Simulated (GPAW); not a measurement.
**LiBr (honeycomb monolayer): G0W0 with GPAW, start to end**

Wanted: ground state, empty states, screening and self-energy for LiBr (honeycomb monolayer).

Program: GPAW 26.7.0. Level of theory: LDA and many-body steps on it, plane waves. Results are calculated unless marked as measured.

### Step 1. The starting structure

The cell holds 2 atoms: 1 Li and 1 Br. Its edges and angles: a = 3.751 Å, b = 3.751 Å, c = 11.400 Å, α = 90.0°, β = 90.0°, γ = 120.0°. Vacuum lies along c.

The start is a generated structure, not a measured one.

### Step 2. Relaxation

This step: GPAW 26.7.0; DFT, LDA, plane waves, PAW.

Gaps follow bond lengths, so the structure is brought to rest first.

run.py

```python
import json
import numpy as np
from gpaw.mpi import world
from ase import Atoms
from ase.constraints import FixSymmetry
from ase.filters import FrechetCellFilter
from ase.optimize import BFGS
from gpaw import GPAW, PW, FermiDirac

atoms = Atoms(['Li', 'Br'],
    cell=[[3.7512126270, 0.0000000000, 0.0000000000],
      [-1.8756063135, 3.2486454300, 0.0000000000],
      [0.0000000000, 0.0000000000, 11.4000000000]],
    scaled_positions=[[0.3333333333, 0.6666666667, 0.4824561404],
      [0.6666666667, 0.3333333333, 0.5175438596]],
    pbc=(True, True, False))
atoms.set_constraint(FixSymmetry(atoms))
atoms.calc = GPAW(mode=PW(700),
    xc='LDA',
    kpts={'size': (9, 9, 1), 'gamma': True},
    occupations=FermiDirac(0.02),
    convergence={'density': 1e-5},
    txt='relax.txt')
steps = []
opt = BFGS(FrechetCellFilter(atoms, mask=[1, 1, 0, 0, 0, 1]), logfile='bfgs.log')
opt.attach(lambda: steps.append([atoms.get_potential_energy(), atoms.cell[:], atoms.positions.copy(), atoms.get_forces()]))
converged = opt.run(fmax=0.03, steps=50)
res = {'converged': bool(converged), 'steps': steps, 'cell': atoms.cell[:], 'frac': atoms.get_scaled_positions()}

if world.rank == 0:
    with open('result.json', 'w') as f:
        json.dump(res, f, default=lambda x: x.tolist())
```

Command:

```console
$ mpirun -n 4 gpaw python run.py
```

Numbers of over 12 decimals in the logs are rounded to 6 here.

What it wrote:

```text
Step     Time          Energy          fmax
BFGS:    0        -6.632372        1.532519
BFGS:    1        -6.696084        1.283964
BFGS:    2        -6.863579        0.263217
[...]
BFGS:    9        -6.900548        0.124804
BFGS:   10        -6.904209        0.025719
```

Elapsed: 40 s, on 4 MPI ranks of Arm Neoverse V1, shared host; peak memory 1.1 GiB; 2.7 min of CPU time.

Step by step:

| step | energy less that of the first step (eV) | largest force (eV/Å) |
| --- | --- | --- |
| 1 | 0.0000 | 0.2893 |
| 2 | -0.0637 | 0.2165 |
| 3 | -0.2312 | 0.0856 |
| 4 | -0.2396 | 0.1390 |
| 5 | -0.2409 | 0.1530 |
| 6 | -0.2423 | 0.1589 |
| 7 | -0.2462 | 0.1574 |
| 8 | -0.2521 | 0.1341 |
| 9 | -0.2601 | 0.0876 |
| 10 | -0.2682 | 0.0372 |
| 11 | -0.2718 | 0.0099 |

The atoms that moved most (Å):

| atom | dx | dy | dz | length |
| --- | --- | --- | --- | --- |
| Li1 | 0.000 | 0.000 | 0.183 | 0.183 |
| Br2 | 0.000 | 0.000 | -0.183 | 0.183 |

Final coordinates:

```xyz
2
Lattice="4.1555 0.0000 0.0000 -2.0778 3.5988 0.0000 0.0000 0.0000 11.4000" Properties=species:S:1:pos:R:3
Li    0.0000    2.3992    5.6829
Br    2.0778    1.1996    5.7172
```

### Step 3. Ground state

The ground-state density comes first.

run.py

```python
import json
import numpy as np
from gpaw.mpi import world
from ase import Atoms
from gpaw import GPAW, PW, FermiDirac

atoms = Atoms(['Li', 'Br'],
    cell=[[4.1555324262, 0.0000000000, 0.0000000000],
      [-2.0777662131, 3.5987966473, 0.0000000000],
      [0.0000000000, 0.0000000000, 11.4000000000]],
    scaled_positions=[[0.3333333333, 0.6666666667, 0.4984998720],
      [0.6666666667, 0.3333333333, 0.5015045536]],
    pbc=(True, True, False))
calc = GPAW(mode=PW(600),
    xc='LDA',
    kpts={'size': (9, 9, 1), 'gamma': True},
    occupations=FermiDirac(0.001),
    nbands=-7,
    convergence={'density': 1e-6, 'bands': -3},
    maxiter=100,
    txt='gs.txt')
atoms.calc = calc
res = {'energy': atoms.get_potential_energy()}
kpts = calc.get_ibz_k_points()
res['kpts'] = kpts
res['eigenvalues'] = [calc.get_eigenvalues(kpt=k) for k in range(len(kpts))]
res['n_electrons'] = calc.get_number_of_electrons()
calc.write('gs.gpw')

if world.rank == 0:
    with open('result.json', 'w') as f:
        json.dump(res, f, default=lambda x: x.tolist())
```

Command:

```console
$ mpirun -n 4 gpaw python run.py
```

What it wrote:

```text
__  _  _
 | _ |_)|_||  |
 |__||  | ||/\| - 26.7.0

Input parameters:
  mode=PW(ecut=600.0),
  convergence={'density': 1e-06, 'bands': -3},
  kpts=MonkhorstPack(size=(9, 9, 1), gamma=True),
  maxiter=100,
  nbands=-7,
  occupations=Occupations(name='fermi-dirac', width=0.001, fixmagmom=False),
  xc=XC(name='LDA')
  [... matrices ...]
Diagonalizing LCAO Hamiltonian
Converting LCAO to pw mode

        Li  Br

Atoms  # Å, Bohr magnetons
|   | symbol |         x |        y |        z |    initial magnetic moments |
| 0 |     Li | -0.000000 | 2.399198 | 5.682899 | ( 0.0000,  0.0000,  0.0000) |
| 1 |     Br |  2.077766 | 1.199599 | 5.717152 | ( 0.0000,  0.0000,  0.0000) |

Unit cell  # Å
| periodic |         x |        y |         z |   lengths |     angles |
|      yes |  4.155532 | 0.000000 |  0.000000 |  4.155532 |  90.000000 |
|      yes | -2.077766 | 3.598797 |  0.000000 |  4.155532 |  90.000000 |
|       no |  0.000000 | 0.000000 | 11.400000 | 11.400000 | 120.000000 |

Number of symmetries: 6
Symmetry operations  # r_c * U_cc + t_c -> r_c
|   | kind |            matrix            |
| 0 |  σ   |  1, 1, 0,  0,-1, 0,  0, 0, 1 |
| 1 |  E   |  1, 0, 0,  0, 1, 0,  0, 0, 1 |
| 2 |  C3  |  0, 1, 0, -1,-1, 0,  0, 0, 1 |
| 3 |  σ   |  0,-1, 0, -1, 0, 0,  0, 0, 1 |
| 4 |  σ   | -1, 0, 0,  1, 1, 0,  0, 0, 1 |
| 5 |  C3  | -1,-1, 0,  1, 0, 0,  0, 0, 1 |

BZ-sampling:
  Number of BZ points: 81
  Number of IBZ points: 12

  Monkhorst-Pack size: [9, 9, 1]
  Monkhorst-Pack shift: [0, 0, 0]

K-points  # in reciprocal-cell coordinates
|     |                                coordinates |     weight |
|   0 | (  0.00000000,   0.00000000,   0.00000000) | 0.01234568 |
|   1 | (  0.11111111,   0.00000000,   0.00000000) | 0.07407407 |
|   2 | (  0.22222222,  -0.11111111,   0.00000000) | 0.07407407 |
|   3 | (  0.22222222,   0.00000000,   0.00000000) | 0.07407407 |
|   4 | (  0.33333333,  -0.11111111,   0.00000000) | 0.14814815 |
|   5 | (  0.33333333,   0.00000000,   0.00000000) | 0.07407407 |
|   6 | (  0.33333333,   0.33333333,   0.00000000) | 0.02469136 |
|   7 | (  0.44444444,  -0.22222222,   0.00000000) | 0.07407407 |
|   8 | (  0.44444444,  -0.11111111,   0.00000000) | 0.14814815 |
|   9 | (  0.44444444,   0.00000000,   0.00000000) | 0.07407407 |
| ... |                                            |            |
|  11 | (  0.44444444,   0.44444444,   0.00000000) | 0.07407407 |

Plane wave coefficients: 5727
Cutoff: 600.0 eV

Spin-components: 1 (collinear spins)
Bands:           11
Projectors:      8
Spin-degeneracy: 2
Datatype:        complex128

  Storage: CPU
  Wave functions: 12_095_424 bytes (3_023_856 per core)
  Projectors: 20_892_096 bytes (5_223_024 per core)
  [... matrices ...]
Parallelization:
  kpt:    4
  domain: 1
  band:   1

Density:
  Valence electrons: 8.0
  Components: 1
  Grid points: [24 24 70]
  Charge: 0.0  # |e|

Potential:
  Grid points: [24 24 70]

species:
  Li:
    name:    Lithium
    Z:       3.0
    valence: 1
    core:    2
    charge:  0.0  # [|e|]
    compensation charges:
      type: gauss
      rc: 0.33  # [Å]
      lmax: 2
    cutoffs:
      filter: 1.91  # [Å]
      core: 2.55  # [Å]
    projectors
    | kind |    occ | energy [eV] | rcut [Å] |
    |   2s |  1.000 |      -2.874 |    1.058 |
    |   2p |  0.000 |      -1.126 |    1.058 |
    |    s |        |      24.338 |    1.058 |

    Using partial waves for Li as LCAO basis

  Br:
    name:    Bromine
    Z:       35.0
    valence: 7
    core:    28
    charge:  0.0  # [|e|]
    compensation charges:
      type: gauss
      rc: 0.35  # [Å]
      lmax: 2
    cutoffs:
      filter: 1.98  # [Å]
      core: 2.38  # [Å]
    projectors
    | kind |    occ | energy [eV] | rcut [Å] |
    |   4s |  2.000 |     -20.306 |    1.111 |
    |   4p |  5.000 |      -8.003 |    1.111 |
    |    s |        |       6.906 |    1.111 |
    |    p |        |      19.208 |    1.111 |
    |    d |        |       0.000 |    1.111 |

    Using partial waves for Br as LCAO basis

Reference energy: -71012.153184  # eV

eigensolver:
  PPCG
  Converge bands: -3
  niter=2

density mixing:
  MSR1-Mixer
  Pratt-step length: 0.05
  Maximum mixing coefficient: 0.75
  Old densities: 10
  SVD Regularization: 0.005
  Good broyden scale: 1.0
  Trust region scale: 1.0
  Backstep threshold: 4.0
  History deletion threshold: 6.0
  Fourier metric: weight=20.0, sigma=0.015

occupation numbers:
  Fermi-Dirac:
    width: 0.0010  # eV

poisson solver:
  ecut: 4800.0  # eV

xc functional:
  name: None

Initialization done in: 0.728 s

convergence criteria:
- Maximum integral of absolute [dens]ity change: 1e-06 electrons / valence electron
- Maximum [total energy] change in last 3 cyles: 0.0005 eV / valence electron
- Maximum integral of absolute [eigenst]ate change: 4e-08 eV^2 / valence electron
maximum number of iterations: 100

SCF iterations
|iter     |     time |      energy | eigst |  dens |
|iter:   1|  |   -6.987049 | +0.82 |       |
|iter:   2|  |   -6.973297 | +0.16 | -1.08 |
|iter:   3|  |   -6.903285 | -0.71 | -1.11 |
|iter:   4|  |   -6.903612 | -2.12 | -1.69 |
|iter:   5|  |   -6.903764c| -2.19 | -2.27 |
|iter:   6|  |   -6.903775c| -4.00 | -2.85 |
|iter:   7|  |   -6.903775c| -5.46 | -3.68 |
|iter:   8|  |   -6.903775c| -6.53 | -4.17 |
|iter:   9|  |   -6.903775c| -7.36 | -4.77 |
|iter:  10|  |   -6.903775c| -8.15c| -5.68 |
|iter:  11|  |   -6.903775c| -8.58c| -6.47c|

Converged in 11 steps
SCF loop duration: 3.197 s (0.291 s/step)
Energy contributions relative to reference atoms: (reference = -71012.153184)
  [... matrices ...]
Energy contributions:
  Kinetic:          10.301656
  Coulomb:         -10.434842
  Zero:             -0.014614
  External:          0.000000
  Xc:               -6.755974
  Entropy:          -0.000000
  Spinorbit:         0.000000
  ----------------------------
  Free energy:      -6.903775
  Extrapolated:     -6.903775

dipole moment: (0.153781, -0.088786, -0.012069)  # |e|*Ang

Fermi level: -3.363
Eigenvalues  # (at kpt = [0.000, 0.000, 0.000])
| band index |      eig [eV] | occ [0-2] |
|          0 |       -17.880 |     2.000 |
|          1 |        -5.987 |     2.000 |
|          2 |        -5.559 |     2.000 |
|          3 |        -5.559 |     2.000 |
|          4 |        -0.162 |     0.000 |
|          5 |         1.656 |     0.000 |
|          6 |         1.927 |     0.000 |
|          7 |         3.403 |     0.000 |
|          8 |         3.403 |     0.000 |
|          9 |         3.926 |     0.000 |
|         10 |         4.646 |     0.000 |

Gap: 5.247 eV
Transition (v -> c):
  (s=0, k=6, n=3, [0.33, 0.33, 0.00]) -> (s=0, k=0, n=4, [0.00, 0.00, 0.00])
Direct/indirect transitions are different
Direct gap: 5.397 eV
Transition at: (s=0, k=0, n=3, [0.00, 0.00, 0.00])
vacuum-level: 1.757  # V
# Writing to gs.gpw (mode='')
  [... matrices ...]
```

Run time: 5.7 s. Hardware: 4 MPI ranks; peak memory 0.73 GiB.

This step gave:

- total energy: -6.904 eV
- gap: 5.247 eV
- k of the valence top: 0.3333, 0.3333, 0
- k of the conduction bottom: 0, 0, 0
- least direct gap: 5.397 eV

The gap is indirect, with the least direct gap 0.15 eV higher.

### Step 4. Empty states on the mesh, 9×9×1 mesh, 397 bands

The sums over transitions need many empty states on a uniform mesh; this step solves for them.

run.py

```python
import json
import numpy as np
from gpaw.mpi import world
from gpaw import GPAW

calc = GPAW('gs.gpw').fixed_density(kpts={'size': (9, 9, 1), 'gamma': True},
    nbands=463,
    convergence={'bands': 397},
    txt='nscf.txt')
calc.write('full.gpw', mode='all')
res = {}
kpts = calc.get_ibz_k_points()
res['kpts'] = kpts
res['eigenvalues'] = [calc.get_eigenvalues(kpt=k) for k in range(len(kpts))]
res['n_electrons'] = calc.get_number_of_electrons()

if world.rank == 0:
    with open('result.json', 'w') as f:
        json.dump(res, f, default=lambda x: x.tolist())
```

Command:

```console
$ mpirun -n 4 gpaw python run.py
```

What it wrote:

```text
Diagonalizing LCAO Hamiltonian
Converting LCAO to pw mode
convergence criteria:
- Maximum integral of absolute [eigenst]ate change: 4e-08 eV^2 / valence electron
maximum number of iterations: 100

SCF iterations
|iter     |     time |      energy | eigst |  dens |
|iter:   1|  |             | +5.37 |       |
|iter:   2|  |             | +4.21 |       |
|iter:   3|  |             | +3.10 |       |
[...]
|iter:  18|  |             | -7.10 |       |
|iter:  19|  |             | -7.38 |       |
|iter:  20|  |             | -7.63c|       |
SCF steps: 20
  __  _  _
 | _ |_)|_||  |
 |__||  | ||/\| - 26.7.0

Input parameters:
  mode=PW(ecut=600.0),
  convergence={'bands': 397},
  gpts=array([24, 24, 70]),
  kpts=MonkhorstPack(size=(9, 9, 1), gamma=True),
  maxiter=100,
  nbands=463,
  occupations=Occupations(name='fermi-dirac', width=0.001, fixmagmom=False),
  parallel={},
  xc=XC(name='LDA')
# Writing to full.gpw (mode='all')
  [... matrices ...]

timing:  # [seconds]
  Total: 0.158  # ━━━━━━━━━━━━━━━━━━━━━━━━━━━━━━━━━━━━━━━━━━━━━━━━━━━━━━━━━━━
```

It took 8 min on 4 MPI ranks; peak memory 1.9 GiB; 32 min of CPU time.

Numbers from this step:

| Item | Value |
| --- | --- |
| gap | 5.247 eV |
| k of the valence top | 0.3333, 0.3333, 0 |
| k of the conduction bottom | 0, 0, 0 |
| least direct gap | 5.397 eV |
| k points computed | 12 |
| lowest point of the top converged band, above the valence top | 102.9781 eV |

On this mesh the gap is 5.247 eV.

### Step 5. Screening and self-energy, 9×9×1 mesh, 179 bands, screening to 60 eV

Now the one-shot GW correction: screening in the RPA, then the self-energy of the levels asked for.

This step: G0W0 on LDA, plane waves, PAW.

run.py

```python
import json
import numpy as np
from gpaw.mpi import world
from gpaw.response.g0w0 import G0W0

gw = G0W0('full.gpw',
    filename='gw',
    kpts=[0, 6],
    bands=(2, 6),
    ecut=60,
    nbands=179,
    truncation='2D',
    integrate_gamma='sphere',
    q0_correction=True,
    frequencies={'type': 'nonlinear', 'domega0': 0.15, 'omega2': 15.0},
    eta=0.1,
    nblocksmax=True)
gw.calculate()
res = {mode: {k: v for k, v in r.items() if k != 'sigma_eskwn'}
       for mode, r in gw.all_results.items()}

if world.rank == 0:
    with open('result.json', 'w') as f:
        json.dump(res, f, default=lambda x: x.tolist())
```

Command:

```console
$ mpirun -n 4 gpaw python run.py
```

What it wrote:

```text
Using integrator: PointIntegrator
NonLinearFrequencyDescriptor(from 0.000 to 76.710 eV, 165 points)
Nonperiodic BCs:  [False False  True]
Using integrator: PointIntegrator
NonLinearFrequencyDescriptor(from 0.000 to 76.710 eV, 165 points)
Nonperiodic BCs:  [False False  True]
Applying analytical 2D correction to W:
    Evaluating Gamma point contribution to W on a 13x13x1 grid
  ___  _ _ _
 |   || | | |
 | | || | | |
 |__ ||_____|
 |___|

BZ k-points: Symmetries present (total): 6

  [... matrices ...]
81 k-points: 9 x 9 x 1 Monkhorst-Pack grid
12 k-points in the irreducible part of the Brillouin zone
       k-points in crystal coordinates                weights
   0:     0.00000000    0.00000000    0.00000000          1/81
   1:     0.11111111    0.00000000    0.00000000          6/81
   2:     0.22222222   -0.11111111    0.00000000          6/81
   3:     0.22222222    0.00000000    0.00000000          6/81
   4:     0.33333333   -0.11111111    0.00000000         12/81
   5:     0.33333333    0.00000000    0.00000000          6/81
   6:     0.33333333    0.33333333    0.00000000          2/81
   7:     0.44444444   -0.22222222    0.00000000          6/81
   8:     0.44444444   -0.11111111    0.00000000         12/81
   9:     0.44444444    0.00000000    0.00000000          6/81
          ...
  11:     0.44444444    0.44444444    0.00000000          6/81

Distributing spins, k-points and bands (1 x 2 x 4) over 1 process
Number of blocks: 4

Quasi particle states:
k-points (IBZ indices): [0, 6]
Band range: (2, 6)
  [... matrices ...]
Computational parameters:
Plane wave cut-off: 60 eV
Number of bands: 179
Coulomb cutoff: 2D
Broadening: 0.1 eV

fxc modes: GW
Kernel: RPA
Using full-frequency real axis integration
Summing all q:

Calculating screened Coulomb potential
2D Coulomb truncation
NonLinearFrequencyDescriptor(from 0.000 to 76.710 eV, 165 points)
Removing empty qpoint cache files...

Calculating chi0 body with:
    Ground state adapter containing:
    Number of spins: 1
    Number of kpoints: 81
    Number of irreducible kpoints: 12
    Number of completely occupied states: 4
    Number of partially occupied states: 4
    Occupied states memory: 2.4609375 M / cpu

    Linear response parametrization:
    q_c: [0.0, 0.0, 0.0]
    Number of frequency points: 165
    Planewave cutoff: 60.0
    Number of bands: 179
    Number of planewaves: 189
    Broadening (eta): 0.1
    comm.size: 4
    kncomm.size: 1
    blockcomm.size: 4

    Memory estimate of potentially large arrays:
        chi0_wGG: 22.483692 M / cpu
Integrating chi0 body.

Symmetries of q_c:
    Direct symmetries (Uq -> q): 6
    Indirect symmetries (TUq -> q): 6
In total 12 allowed symmetries.

  [... matrices ...]
12 groups of equivalent kpoints. 85.185185% reduction.

Integral kind: spectral function
Integrating chi0 head and wings.

Symmetries of q_c:
    Direct symmetries (Uq -> q): 6
    Indirect symmetries (TUq -> q): 6
In total 12 allowed symmetries.

  [... matrices ...]
12 groups of equivalent kpoints. 85.185185% reduction.

Integral kind: spectral function wings

Calculating chi0 body with:
    Ground state adapter containing:
    Number of spins: 1
    Number of kpoints: 81
    Number of irreducible kpoints: 12
    Number of completely occupied states: 4
    Number of partially occupied states: 4
    Occupied states memory: 2.4609375 M / cpu

[... the further q-points ...]

Results:
f:      Occupation numbers
eps:     KS-eigenvalues [eV]
vxc:     KS vxc [eV]
exx:     Exact exchange [eV]
sigma:   Self-energies [eV]
dsigma:  Self-energy derivatives
Z:       Renormalization factors
qp:      QP-energies [eV]

k-point 0 (0): (0.000, 0.000, 0.000)                GW
band       f     eps     vxc     exx   sigma  dsigma       Z      qp
                                                                   GW
   2   1.000  -5.559 -15.980 -19.612   1.201  -0.186   0.843  -7.610
   3   1.000  -5.559 -15.980 -19.612   1.201  -0.186   0.843  -7.610
   4   0.000  -0.162  -5.807  -2.631  -1.578  -0.108   0.902   1.279
   5   0.000   1.656  -4.536  -2.198  -1.112  -0.096   0.912   2.775

k-point 1 (6): (0.333, 0.333, 0.000)                GW
band       f     eps     vxc     exx   sigma  dsigma       Z      qp
                                                                   GW
   2   1.000  -6.413 -14.733 -18.757   1.278  -0.214   0.824  -8.675
   3   1.000  -5.408 -15.164 -19.032   1.216  -0.186   0.843  -7.644
   4   0.000   1.797  -5.740  -1.896  -1.864  -0.134   0.882   3.542
   5   0.000   3.267  -4.996  -1.712  -1.634  -0.120   0.893   4.741
```

Run time: 3.3 min. Hardware: 4 MPI ranks; peak memory 2 GiB; 13 min of CPU time.

Numbers from this step:

* G0W0 gap on the points computed: 8.889 eV
* least direct G0W0 gap on the computed points: 8.889 eV
* Z at the valence top: 0.8435
* Z at the conduction bottom: 0.9023
* starting gap on the mesh: 5.247 eV
* k of the valence top: 0, 0, 0
* k of the conduction bottom: 0, 0, 0

The gap on the mesh goes from 5.25 eV to 8.89 eV, a correction of +3.64 eV.

Limits: finite bands, cutoff and mesh; no spin-orbit coupling. v1 is the top filled band, c1 the lowest empty one. Levels before and after the correction, in eV, zero at the valence-band top of each column:

|  | conduction bottom | valence top |
| --- | --- | --- |
| Kohn-Sham | 5.25 | 0.00 |
| G0W0 | 8.89 | 0.00 |

|  | level | energy (eV) |
| --- | --- | --- |
| Kohn-Sham | Γ v2-v1 | -0.150 |
| Kohn-Sham | Γ c1 | 5.247 |
| Kohn-Sham | Γ c2 | 7.064 |
| G0W0 | Γ v2-v1 | 0.000 |
| G0W0 | Γ c1 | 8.889 |
| G0W0 | Γ c2 | 10.385 |

### Step 6. Where the time went

Times are wall times on 4 MPI ranks of Arm Neoverse V1, shared host, good to a factor of about two.

| step | time | share | memory (GiB) |
| --- | --- | --- | --- |
| relaxation | 40 s | 6 % | 1.1 |
| ground state | 5.7 s | 1 % | 0.73 |
| empty states on the mesh | 8 min | 67 % | 1.9 |
| screening and self-energy | 3.3 min | 27 % | 2.0 |

### Step 7. What came out

```yaml
lda_gap: 5.25 eV, indirect
g0w0_gap_on_the_mesh: 8.89 eV
gw_settings: 9×9×1 mesh, 179 bands, screening to 60 eV, full frequency, Hilbert transform
known_limits: not at the basis limit; no spin-orbit coupling
```

G0W0 moves the gap on the mesh from 5.25 eV to 8.89 eV (+3.64 eV), with Z of 0.84 and 0.90 at the edges. Only 2 of the mesh's irreducible points were corrected, so a valley elsewhere could overtake. The dearest step here is «empty states on the mesh». Bands and cutoff are finite, so the gap is not at the basis limit. The miss can reach some tenths of an eV and take either sign; the mesh is an error of its own. These stock PAW sets were not made for GW; the filled d or f shell of Br lies in the frozen core, which bears on start and correction. In the G0W0 run levels were corrected at 2 k points alone, so a gap called «on the mesh» is the least over those, and an edge elsewhere would be missed. The many-body steps are scalar-relativistic: spin-orbit coupling is not in them.

[Paths, hosts, dates, memory and timing lines, banners, echoed tables and standing remarks are left out of the program output.]

[Logs are printed without paths, hosts, clocks, repeated set-up lines and the standing remarks that a program may print on its own settings, such as how far it seeks lower states.]

[Runs of the session that timed out or met a known fault of the program may be left out.]

[Hosts, paths, dates, database ids (printed as entryN), source tags and the programs' standing remarks are cut or masked in the printed files.]
